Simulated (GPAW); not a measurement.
# Calculated records

```cif
data_ta2cs2
_symmetry_space_group_name_H-M 'P 1'
_symmetry_Int_Tables_number 1
_cell_length_a 3.2885
_cell_length_b 3.2885
_cell_length_c 23.6250
_cell_angle_alpha 90.000
_cell_angle_beta 90.000
_cell_angle_gamma 120.000
_cell_volume 221.26
loop_
_atom_site_label
_atom_site_type_symbol
_atom_site_fract_x
_atom_site_fract_y
_atom_site_fract_z
_atom_site_occupancy
S1 S 0.33333 0.66667 0.38095 1
Ta2 Ta 0.66667 0.33333 0.44974 1
C3 C 0.00000 0.00000 0.50000 1
Ta4 Ta 0.33333 0.66667 0.55026 1
S5 S 0.66667 0.33333 0.61905 1
_calc_subject 'Screening of a field by Ta2CS2 MXene monolayer'
_calc_method 'GPAW, PAW setups; slab in vacuum (and 2 further levels or steps)'
_calc_program 'GPAW 26.7.0'
_calc_settings_of_one_run 'mode pw, cutoff 500 eV, PBE, k mesh (12, 12), fermi-dirac smearing, smearing width 0.05 eV, nbands 160, dipole on, probe 6.8 Å, vac 9 Å'
_calc_cost '10 runs, 67 min in all on 1 thread of Arm Neoverse V1, shared host (the runs of this entry)'
_calc_notes 'The layer’s cell and atoms come from the relaxation; spin-orbit coupling and temperature are left out.'
_calc_work_function_upper_and_lower_face '5.379 and 5.390 eV'
_calc_dipole_along_the_normal '5.3e-4 e Å'
_calc_induced_dipole_per_field '0.386 e Å per V/Å'
_calc_out_of_plane_polarisability_per_area_alpha_eps_0_a '7.46 Å'
```

[Logs are printed without paths, hosts, clocks, repeated set-up lines and the standing remarks that a program may print on its own settings, such as how far it seeks lower states.]

[Hosts, paths, dates, database ids (printed as entryN), source tags and the programs' standing remarks are cut or masked in the printed files.]
